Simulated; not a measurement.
## Simulated STM of Pd(100)-(3x1)-Ge, top site

Wanted: filled- and empty-state images of Pd(100)-(3x1)-Ge, top site.

Program: an electronic-structure code. Level of theory: plane-wave DFT, PBEsol, built-in PAW, in the first sound run; inputs show where later runs differ. Results are calculated unless marked as measured.

## 1. Starting point

The cell holds 13 atoms: 12 Pd and 1 Ge. Its edges and angles: a = 8.252 Å, b = 2.751 Å, c = 25.476 Å, α = 90.0°, β = 90.0°, γ = 90.0°. Vacuum lies along c.

## 2. Relaxation

The structure is relaxed first, because levels and dipoles at a surface follow the positions of the outer atoms.

input.yaml reads:

```yaml
crystal:
  lattice:
    - [8.2519361364, 0.0, 0.0]
    - [0.0, 2.7506453788, 0.0]
    - [0.0, 0.0, 25.476292108]
  atoms:
    - { symbol: Pd, position: [0.16666667, 0.5, 0.3336435288] }
    - { symbol: Pd, position: [0.5, 0.5, 0.3336435288] }
    - { symbol: Pd, position: [0.83333333, 0.5, 0.3336435288] }
    - { symbol: Pd, position: [0.0, 0.0, 0.4099890186] }
    - { symbol: Pd, position: [0.33333333, 0.0, 0.4099890186] }
    - { symbol: Pd, position: [0.66666667, 0.0, 0.4099890186] }
    - { symbol: Pd, position: [0.16666667, 0.5, 0.4863345085] }
    - { symbol: Pd, position: [0.5, 0.5, 0.4863345085] }
    - { symbol: Pd, position: [0.83333333, 0.5, 0.4863345085] }
    - { symbol: Pd, position: [0.0, 0.0, 0.5626799983] }
    - { symbol: Pd, position: [0.33333333, 0.0, 0.5626799983] }
    - { symbol: Pd, position: [0.66666667, 0.0, 0.5626799983] }
    - { symbol: Ge, position: [0.0, 0.0, 0.6663564712] }
kpoints:
  mp_grid: { grid: [4, 10, 1] }
hamiltonian:
  xc: pbesol
scf:
  occupations: { method: fermi_dirac, width: 0.1 }
  convergence: { dr2_threshold: 1.0e-08 }
efield:
  axis: 3
  dipole_correction: true
  ramp_position: 0.97
  ramp_width: 0.06
relax:
  f_tol: 0.015
  max_steps: 90
  constraints: [{ sites: [0, 1, 2, 3, 4, 5] }]
output:
  write_potential: true
  write_density: true
  volumetric_format: npy
```

Started as:

```
> dft run input.yaml --threads 4 --pin off --max-ram 6144MiB --backend cpu --events-out ev --progress --plain --runs-dir out
```

Numbers of over 12 decimals in the logs are rounded to 6 here.

The program printed:

```text
Engine: dft, aarch64-unknown-linux-gnu
Pseudopotentials: kind: paw
Pseudopotential: Pd, paw, valence charge 18, recommended cutoff 420 eV (normal), Pd.paw
Pseudopotential: Ge, paw, valence charge 14, recommended cutoff 420 eV (normal), Ge.paw
Functional definition: PBEsol
  exchange = pbesol_x
  correlation = pbesol_c
Crystal: 13 atoms, lattice volume = 578.265 Å³
Basis set: ecut = 420 eV, 11359 PW (Γ), exchange–correlation on 120×40×360 points (8 copies of the dense FFT grid, shifted against one another)
Bands: 138, of which v1, the nominal top of the filled ones, is band 115 counted from 1 (114 counted from 0)
Symmetry: 4 space group operations
Space group: Pmm2 (ITA 25), of the structure as read, at distance tolerance 8.3e-5 Å
k-points: 18 of 40
Non-local potential: Pd, projectors of the file, l = 0: 2, l = 1: 2, l = 2: 2, l = 3: 1
Non-local potential: Ge, projectors of the file, l = 0: 2, l = 1: 2, l = 2: 3, l = 3: 1
PAW form: soft (Blöchl's): semilocal exchange-correlation on the pseudo side does not see the compensation charge
PAW frozen core: Pd, regenerated for the run's functional, and the local potential with it (the file was generated under x = pbe(κ = 0.804, μ = 0.219515), c = pbe(β = 0.066725))
PAW frozen core: Ge, regenerated for the run's functional, and the local potential with it (the file was generated under x = pbe(κ = 0.804, μ = 0.219515), c = pbe(β = 0.066725))
PAW one-centre angular grid: Pd, 590 points (default); XC on 64 Gauss nodes
PAW one-centre angular grid: Ge, 590 points (default); XC on 64 Gauss nodes
Initial density: superposition of atomic densities (neutral atoms: chi_scale 0, normalization atom), corrected by the library's trained network
Initial wavefunctions: pseudopotential atomic-orbital guess
Functional: x = pbesol(κ = 0.804, μ = 0.123457), c = pbesol(β = 0.046)
SCF iter   1: F=—  HF=-87128.251534 eV  |F-HF|=—  |Δ(HF+E_count)|=         —  Δρ=1.20e-2  dr2=4.99e0  ethr=1.77e-3  p=0.091 e·Å  D=2.86e-2 V/Å  ΔV_dip=-0.73 eV  dr2_dipole=8.17e-1  V_vac-E_F(+/−)=4.15/4.88 eV  ⟨swp⟩=7.8  Hψ=10556  notcnv=0  defer=74
efield: sawtooth ramp at fractional position 0.9700 (set: `efield.ramp_position`, or a place that a band, a saddle search or an elastic batch's reference lends), width 0.0600; the density the first Hamiltonian is built on has a dipole p = 0.091 e·Å; the dipole correction subtracts the counter field D = 2.86e-2 V/Å, which shifts the + side's vacuum level by -0.73 eV against the − side's; the planar-averaged density in the ramp window peaks in size at 1.4e-5 e/Å³
preconditioner: auto → LDOS  [metal: Δε(μ)=0.004 eV  Ē_g=8.047 eV  σ=0.100 eV  W_gap=0.01  n_scr=102 (ndim 8)  ℏωp=17.9 eV  f_vac=0.595  D(μ)=24.62/eV (n_scr^D=210)  β→1.0]
SCF iter   2: F=—  HF=-87128.143852 eV  |F-HF|=—  |Δ(HF+E_count)|=   1.08e-1  Δρ=9.41e-3  dr2=5.54e-1  ethr=1.77e-3  p=0.088 e·Å  D=2.74e-2 V/Å  ΔV_dip=-0.70 eV  dr2_dipole=2.65e-3  V_vac-E_F(+/−)=4.53/5.23 eV  ⟨swp⟩=3.0  Hψ=4134  notcnv=0  defer=151
SCF iter   3: F=—  HF=-87128.061183 eV  |F-HF|=—  |Δ(HF+E_count)|=   8.27e-2  Δρ=3.23e-3  dr2=1.87e-1  ethr=2.41e-4  p=0.081 e·Å  D=2.54e-2 V/Å  ΔV_dip=-0.65 eV  dr2_dipole=7.61e-4  V_vac-E_F(+/−)=4.50/5.14 eV  ⟨swp⟩=2.0  Hψ=3669  notcnv=0  defer=151
SCF iter   4: F=—  HF=-87128.058078 eV  |F-HF|=—  |Δ(HF+E_count)|=   3.10e-3  Δρ=1.59e-3  dr2=8.85e-2  ethr=8.13e-5  p=0.086 e·Å  D=2.68e-2 V/Å  ΔV_dip=-0.68 eV  dr2_dipole=3.81e-4  V_vac-E_F(+/−)=4.48/5.16 eV  ⟨swp⟩=1.7  Hψ=2515  notcnv=0  defer=151
SCF iter   5: F=—  HF=-87128.056174 eV  |F-HF|=—  |Δ(HF+E_count)|=   1.90e-3  Δρ=9.70e-4  dr2=1.30e-2  ethr=3.85e-5  p=0.090 e·Å  D=2.83e-2 V/Å  ΔV_dip=-0.72 eV  dr2_dipole=1.60e-4  V_vac-E_F(+/−)=4.49/5.21 eV  ⟨swp⟩=1.9  Hψ=2541  notcnv=0  defer=151
SCF iter   6: F=—  HF=-87128.055671 eV  |F-HF|=—  |Δ(HF+E_count)|=   5.04e-4  Δρ=2.30e-4  dr2=6.90e-4  ethr=5.67e-6  p=0.092 e·Å  D=2.89e-2 V/Å  ΔV_dip=-0.74 eV  dr2_dipole=4.29e-5  V_vac-E_F(+/−)=4.48/5.22 eV  ⟨swp⟩=2.0  Hψ=3577  notcnv=0  defer=155
SCF iter   7: F=—  HF=-87128.055697 eV  |F-HF|=—  |Δ(HF+E_count)|=   2.61e-5  Δρ=8.19e-5  dr2=8.43e-5  ethr=3.00e-7  p=0.092 e·Å  D=2.89e-2 V/Å  ΔV_dip=-0.74 eV  dr2_dipole=2.71e-6  V_vac-E_F(+/−)=4.48/5.22 eV  ⟨swp⟩=2.0  Hψ=2891  notcnv=0  defer=155
SCF iter   8: F=—  HF=-87128.055798 eV  |F-HF|=—  |Δ(HF+E_count)|=   1.01e-4  Δρ=4.43e-5  dr2=2.09e-5  ethr=3.66e-8  p=0.092 e·Å  D=2.88e-2 V/Å  ΔV_dip=-0.73 eV  dr2_dipole=4.66e-8  V_vac-E_F(+/−)=4.48/5.22 eV  ⟨swp⟩=1.9  Hψ=3006  notcnv=0  defer=155
SCF iter   9: F=—  HF=-87128.055798 eV  |F-HF|=—  |Δ(HF+E_count)|=   2.10e-9  Δρ=2.11e-5  dr2=6.37e-6  ethr=9.09e-9  p=0.092 e·Å  D=2.87e-2 V/Å  ΔV_dip=-0.73 eV  dr2_dipole=1.35e-7  V_vac-E_F(+/−)=4.48/5.22 eV  ⟨swp⟩=2.0  Hψ=3168  notcnv=0  defer=155
SCF iter  10: F=—  HF=-87128.055461 eV  |F-HF|=—  |Δ(HF+E_count)|=   3.37e-4  Δρ=1.02e-5  dr2=1.62e-6  ethr=2.77e-9  p=0.092 e·Å  D=2.87e-2 V/Å  ΔV_dip=-0.73 eV  dr2_dipole=2.55e-8  V_vac-E_F(+/−)=4.48/5.22 eV  ⟨swp⟩=1.7  Hψ=2880  notcnv=0  defer=155
SCF iter  11: F=—  HF=-87128.055461 eV  |F-HF|=—  |Δ(HF+E_count)|=   5.70e-7  Δρ=4.20e-6  dr2=2.38e-7  ethr=7.06e-10  p=0.092 e·Å  D=2.87e-2 V/Å  ΔV_dip=-0.73 eV  dr2_dipole=3.28e-9  V_vac-E_F(+/−)=4.48/5.22 eV  ⟨swp⟩=1.7  Hψ=2915  notcnv=0  defer=155
SCF iter  12: F=—  HF=-87128.055462 eV  |F-HF|=—  |Δ(HF+E_count)|=   1.30e-7  Δρ=1.40e-6  dr2=4.36e-8  ethr=1.03e-10  p=0.092 e·Å  D=2.87e-2 V/Å  ΔV_dip=-0.73 eV  dr2_dipole=2.17e-10  V_vac-E_F(+/−)=4.48/5.22 eV  ⟨swp⟩=2.2  Hψ=3333  notcnv=0  defer=155
SCF iter  13: F=-87128.055462 eV  HF=-87128.055462 eV  |F-HF|=5.40e-9  |Δ(HF+E_count)|=   4.38e-8  Δρ=5.68e-7  dr2=4.56e-9  ethr=4.35e-12  p=0.092 e·Å  D=2.87e-2 V/Å  ΔV_dip=-0.73 eV  dr2_dipole=1.59e-10  V_vac-E_F(+/−)=4.48/5.22 eV  ⟨swp⟩=8.9  Hψ=15564  notcnv=0
SCF 1 converged in 13 iterations: F = -87128.055462 eV  dr2 = 4.56e-9
  greatest PAW one-centre occupation: 0.999 electrons in one spin orbital (limit 2), on the Pd atom at site 1 (counted from 0), in its partial waves of l = 0
relax step   1: F+E_penalty+E_count = -87128.05546164 eV  Δ(F+E_penalty+E_count) = +0.000e0 eV  max|allowed force component| = 1.729e0 eV/Å  Δτ_max = 0.0000 Å  (13 SCF iters, accepted)
Initial density: handed on by an earlier stage of this run
Initial wavefunctions: those handed on with the density
iter 1 solved again at ethr=2.01e-5 eV; its pass at ethr=3.10e-3 eV (dr2=4.62e-2 eV) is discarded
[...]
efield: sawtooth ramp at fractional position 0.9700 (set: `efield.ramp_position`, or a place that a band, a saddle search or an elastic batch's reference lends), width 0.0600; the density the first Hamiltonian is built on has a dipole p = 0.076 e·Å; the dipole correction subtracts the counter field D = 2.39e-2 V/Å, which shifts the + side's vacuum level by -0.61 eV against the − side's; the planar-averaged density in the ramp window peaks in size at 5.7e-6 e/Å³
preconditioner: auto → LDOS  [metal: Δε(μ)=0.013 eV  Ē_g=8.357 eV  σ=0.100 eV  W_gap=0.03  n_scr=102 (ndim 8)  ℏωp=17.9 eV  f_vac=0.604  D(μ)=23.44/eV (n_scr^D=188)  β→1.0]
SCF iter   2: F=—  HF=-87128.509638 eV  |F-HF|=—  |Δ(HF+E_count)|=   2.71e-3  Δρ=1.50e-3  dr2=2.42e-2  ethr=1.99e-5  p=0.077 e·Å  D=2.41e-2 V/Å  ΔV_dip=-0.61 eV  dr2_dipole=3.18e-3  V_vac-E_F(+/−)=4.60/5.21 eV  ⟨swp⟩=2.1  Hψ=4678  notcnv=0  defer=157
SCF iter   3: F=—  HF=-87128.504528 eV  |F-HF|=—  |Δ(HF+E_count)|=   5.11e-3  Δρ=4.57e-4  dr2=3.09e-3  ethr=1.05e-5  p=0.075 e·Å  D=2.35e-2 V/Å  ΔV_dip=-0.60 eV  dr2_dipole=4.03e-4  V_vac-E_F(+/−)=4.61/5.21 eV  ⟨swp⟩=2.0  Hψ=3875  notcnv=0  defer=157
SCF iter   4: F=—  HF=-87128.504338 eV  |F-HF|=—  |Δ(HF+E_count)|=   1.90e-4  Δρ=1.65e-4  dr2=4.85e-4  ethr=1.35e-6  p=0.075 e·Å  D=2.35e-2 V/Å  ΔV_dip=-0.60 eV  dr2_dipole=3.22e-5  V_vac-E_F(+/−)=4.61/5.21 eV  ⟨swp⟩=2.1  Hψ=3462  notcnv=0  defer=157
SCF iter   5: F=—  HF=-87128.504284 eV  |F-HF|=—  |Δ(HF+E_count)|=   5.45e-5  Δρ=8.81e-5  dr2=7.32e-5  ethr=2.11e-7  p=0.075 e·Å  D=2.34e-2 V/Å  ΔV_dip=-0.60 eV  dr2_dipole=1.87e-6  V_vac-E_F(+/−)=4.61/5.21 eV  ⟨swp⟩=2.0  Hψ=3471  notcnv=0  defer=157
SCF iter   6: F=—  HF=-87128.504380 eV  |F-HF|=—  |Δ(HF+E_count)|=   9.64e-5  Δρ=4.59e-5  dr2=2.88e-5  ethr=3.18e-8  p=0.075 e·Å  D=2.34e-2 V/Å  ΔV_dip=-0.60 eV  dr2_dipole=9.62e-11  V_vac-E_F(+/−)=4.61/5.21 eV  ⟨swp⟩=2.1  Hψ=3466  notcnv=0  defer=157
SCF iter   7: F=—  HF=-87128.504391 eV  |F-HF|=—  |Δ(HF+E_count)|=   1.08e-5  Δρ=2.49e-5  dr2=8.88e-6  ethr=1.25e-8  p=0.075 e·Å  D=2.34e-2 V/Å  ΔV_dip=-0.60 eV  dr2_dipole=9.00e-8  V_vac-E_F(+/−)=4.61/5.21 eV  ⟨swp⟩=1.0  Hψ=2326  notcnv=0  defer=157
SCF iter   8: F=—  HF=-87128.504050 eV  |F-HF|=—  |Δ(HF+E_count)|=   3.41e-4  Δρ=8.95e-6  dr2=9.21e-7  ethr=3.86e-9  p=0.075 e·Å  D=2.34e-2 V/Å  ΔV_dip=-0.60 eV  dr2_dipole=6.05e-8  V_vac-E_F(+/−)=4.61/5.21 eV  ⟨swp⟩=1.2  Hψ=2381  notcnv=0  defer=157
SCF iter   9: F=—  HF=-87128.504050 eV  |F-HF|=—  |Δ(HF+E_count)|=   5.76e-7  Δρ=3.09e-6  dr2=1.13e-7  ethr=4.00e-10  p=0.075 e·Å  D=2.34e-2 V/Å  ΔV_dip=-0.60 eV  dr2_dipole=4.78e-9  V_vac-E_F(+/−)=4.61/5.21 eV  ⟨swp⟩=2.1  Hψ=3243  notcnv=0  defer=156
SCF iter  10: F=—  HF=-87128.504050 eV  |F-HF|=—  |Δ(HF+E_count)|=   1.99e-7  Δρ=1.48e-6  dr2=3.00e-8  ethr=4.93e-11  p=0.075 e·Å  D=2.34e-2 V/Å  ΔV_dip=-0.60 eV  dr2_dipole=1.19e-10  V_vac-E_F(+/−)=4.61/5.21 eV  ⟨swp⟩=1.9  Hψ=3044  notcnv=0  defer=156
SCF iter  11: F=-87128.504050 eV  HF=-87128.504050 eV  |F-HF|=1.14e-8  |Δ(HF+E_count)|=   2.69e-8  Δρ=7.66e-7  dr2=8.07e-9  ethr=4.35e-12  p=0.075 e·Å  D=2.34e-2 V/Å  ΔV_dip=-0.60 eV  dr2_dipole=1.93e-10  V_vac-E_F(+/−)=4.61/5.21 eV  ⟨swp⟩=8.4  Hψ=14708  notcnv=0
SCF 5 converged in 11 iterations: F = -87128.504050 eV  dr2 = 8.07e-9
relax step   5: F+E_penalty+E_count = -87128.50405045 eV  Δ(F+E_penalty+E_count) = -5.028e-3 eV  max|allowed force component| = 1.293e-2 eV/Å  Δτ_max = 0.0359 Å  (11 SCF iters, accepted)
NSCF: frozen V_eff on 18 k-points
the band table was solved once a step of the walk had ended and its energy, with any forces and stress, was formed, with the checks that follow a solve (12728 applications of the Hamiltonian). They found nothing against the state; the energy, forces and stress were not computed again (output.eigenvalues in the input reference)
WARN: The output density's exchange-correlation potential varies sharply where the density is thin. Do not read a vacuum level from v_tot or v_xc, or from such a field of the output density. On a cell that repeats whose density bears no net charge and no dipole along the vacuum's axis use v_es (v_loc + v_h of the components); under efield.dipole_correction with no amplitude use v_es + v_field, which holds any externa [...]
SCF converged after 11 iterations
Free energy (F): -87128.504050 eV
Harris-Foulkes:  -87128.504050 eV  (|F-HF|=1.14e-8)
Internal energy: -87127.764615 eV  (E = F + TS)
E sigma→0 (E₀):  -87128.134333 eV
Entropy (-TS):   -0.739435 eV (-56.880 meV/atom)
Fermi energy:    3.139897 eV
Dipole field:    D = 0.023415 V/Å  (p = 0.074828 e·Å, saw-weighted, corrected)
Work function:   Φ+ = 4.6142 eV   Φ− = 5.2107 eV
Levels:          The Fermi level and band energies are counted from a zero that moves with the ramp; work functions are not
--- Per-component energies (eV) ---
  E_band       = -5421.021565
  E_kinetic    = 6267.353432
  E_local      = -427024.009670  (includes V_loc(G=0)·N_el)
  E_nonlocal   = 3052.774751
  E_hartree    = 209564.973010
  E_xc         = -2077.680078
  E_vxc        = -2585.792834  (∫ρ·V_xc dr)
  E_paw        = -46196.706608  (= ΣΔE_a)
  E_vpaw       = -4266.814102  (= ΣTr[D̂ρ^β])
  E_aug_tail   = 0.003009  (compensation charges beyond the density's cutoff)
  E_efield     = 0.000876  (sawtooth field / dipole correction)
  E_vefield    = 5.534816  (∫n·V_field dr)
  E_ewald      = 169280.978437
  E_core_change = 4.548225  (= ΣΔE_core)
  E_smearing   = -0.739435  (= −TS)
  E_closure    = -0.000000  (closes the sum)
  Σ components = -87128.504050   (vs F -87128.504050, Δ=0.00e0)
--- Forces (eV/Å), atoms counted from 1 ---
  atom   1  Pd     0.00307976     0.00000000     0.25230774
  atom   2  Pd     0.00000000    -0.00000000     0.25643550
  atom   3  Pd    -0.00307976     0.00000000     0.25230774
  atom   4  Pd     0.00000000     0.00000000    -0.16188333
  atom   5  Pd     0.18327892    -0.00000000    -0.30677136
  atom   6  Pd    -0.18327892     0.00000000    -0.30677136
  atom   7  Pd     0.00222513    -0.00000000    -0.00494338
  atom   8  Pd     0.00000000    -0.00000000     0.00101565
  atom   9  Pd    -0.00222513     0.00000000    -0.00494338
  atom  10  Pd     0.00000000     0.00000000    -0.00917883
  atom  11  Pd     0.00078340     0.00000000     0.01293428
  atom  12  Pd    -0.00078340    -0.00000000     0.01293428
  atom  13  Ge    -0.00000000     0.00000000     0.00655400
  max |Σ_I F_I| component: 2.47e-6 eV/Å
--- Band table (eV; the first three rows and the last of 18) ---
  k-point 0: bands = [... 111 lower, 2.7618, 2.7708, 2.9244, 3.0037, 3.0414, 3.0804, 3.1078, 3.1192, ... 19 higher]
  k-point 1: bands = [... 111 lower, 2.7514, 2.7603, 2.8051, 2.8610, 2.9745, 3.0076, 3.0289, 3.0730, ... 19 higher]
  k-point 2: bands = [... 111 lower, 2.6195, 2.6815, 2.7949, 3.0238, 3.0696, 3.1499, 3.1993, 3.2373, ... 19 higher]
  k-point 17: bands = [... 111 lower, 3.3939, 3.4270, 3.6117, 3.7814, 5.5835, 5.8622, 5.9067, 5.9095, ... 19 higher]
--- Relaxed structure (5 steps of the walk, 5 accepted, 0 SCFs on fresh bases) ---
  F+E_penalty+E_count = -87128.50405045 eV   max|allowed force component| = 1.293e-2 eV/Å
  atoms:
    - { symbol: Pd, position: [0.16666667, 0.500000, 0.333644] }
    - { symbol: Pd, position: [0.5, 0.500000, 0.333644] }
    - { symbol: Pd, position: [0.83333333, 0.500000, 0.333644] }
    - { symbol: Pd, position: [0.0, 0.0, 0.409989] }
    - { symbol: Pd, position: [0.33333333, 0.0, 0.409989] }
    - { symbol: Pd, position: [0.66666667, 0.0, 0.409989] }
    - { symbol: Pd, position: [0.171320, 0.500000, 0.484718] }
    - { symbol: Pd, position: [0.5, 0.500000, 0.487383] }
    - { symbol: Pd, position: [0.828680, 0.500000, 0.484718] }
    - { symbol: Pd, position: [0, 0, 0.556769] }
    - { symbol: Pd, position: [0.330711, 4.367299246036062e-19, 0.563117] }
    - { symbol: Pd, position: [0.669289, -4.367299246036067e-19, 0.563117] }
    - { symbol: Ge, position: [0, 0, 0.646550] }
```

Run time: 6.5 min. Hardware: 4 threads of Arm Neoverse N1, shared host; peak memory 2.4 GiB.

Relaxation path:

| step | energy less that of the first step (eV) | largest force component (eV/Å) |
| --- | --- | --- |
| 1 | 0.0000 | 1.7292 |
| 2 | -0.3343 | 0.9545 |
| 3 | -0.4131 | 0.6522 |
| 4 | -0.4436 | 0.0835 |
| 5 | -0.4486 | 0.0129 |

Forces are held to the 4 operations that the run works with; a distortion that breaks them can't arise in this run.

The atoms that moved most (Å):

| atom | dx | dy | dz | length |
| --- | --- | --- | --- | --- |
| Ge13 | 0.000 | 0.000 | -0.505 | 0.505 |
| Pd10 | 0.000 | 0.000 | -0.151 | 0.151 |
| Pd9 | -0.038 | 0.000 | -0.041 | 0.056 |
| Pd7 | 0.038 | 0.000 | -0.041 | 0.056 |
| Pd8 | 0.000 | 0.000 | 0.027 | 0.027 |
| Pd11 | -0.022 | 0.000 | 0.011 | 0.024 |
| Pd12 | 0.022 | 0.000 | 0.011 | 0.024 |

Numbers from this step:

| Quantity | Value |
| --- | --- |
| energy at zero smearing | -87128.1343 eV |
| work function, upper face | 4.614 eV |
| work function, lower face | 5.211 eV |
| dipole along the normal | 0.07483 e·Å |
| step between the vacuum levels | -0.5965 eV |

The relaxation took 5 steps and lowered the energy by 0.45 eV; the largest force on the free atoms ends at 0.013 eV/Å.

The work function of the upper face is 4.61 eV.

(Continued in part 2 of 3.)

[Logs are printed without paths, hosts, clocks, repeated set-up lines and the standing remarks that a program may print on its own settings, such as how far it seeks lower states.]

[Hosts, paths, dates, database ids (printed as entryN), source tags and the programs' standing remarks are cut or masked in the printed files.]
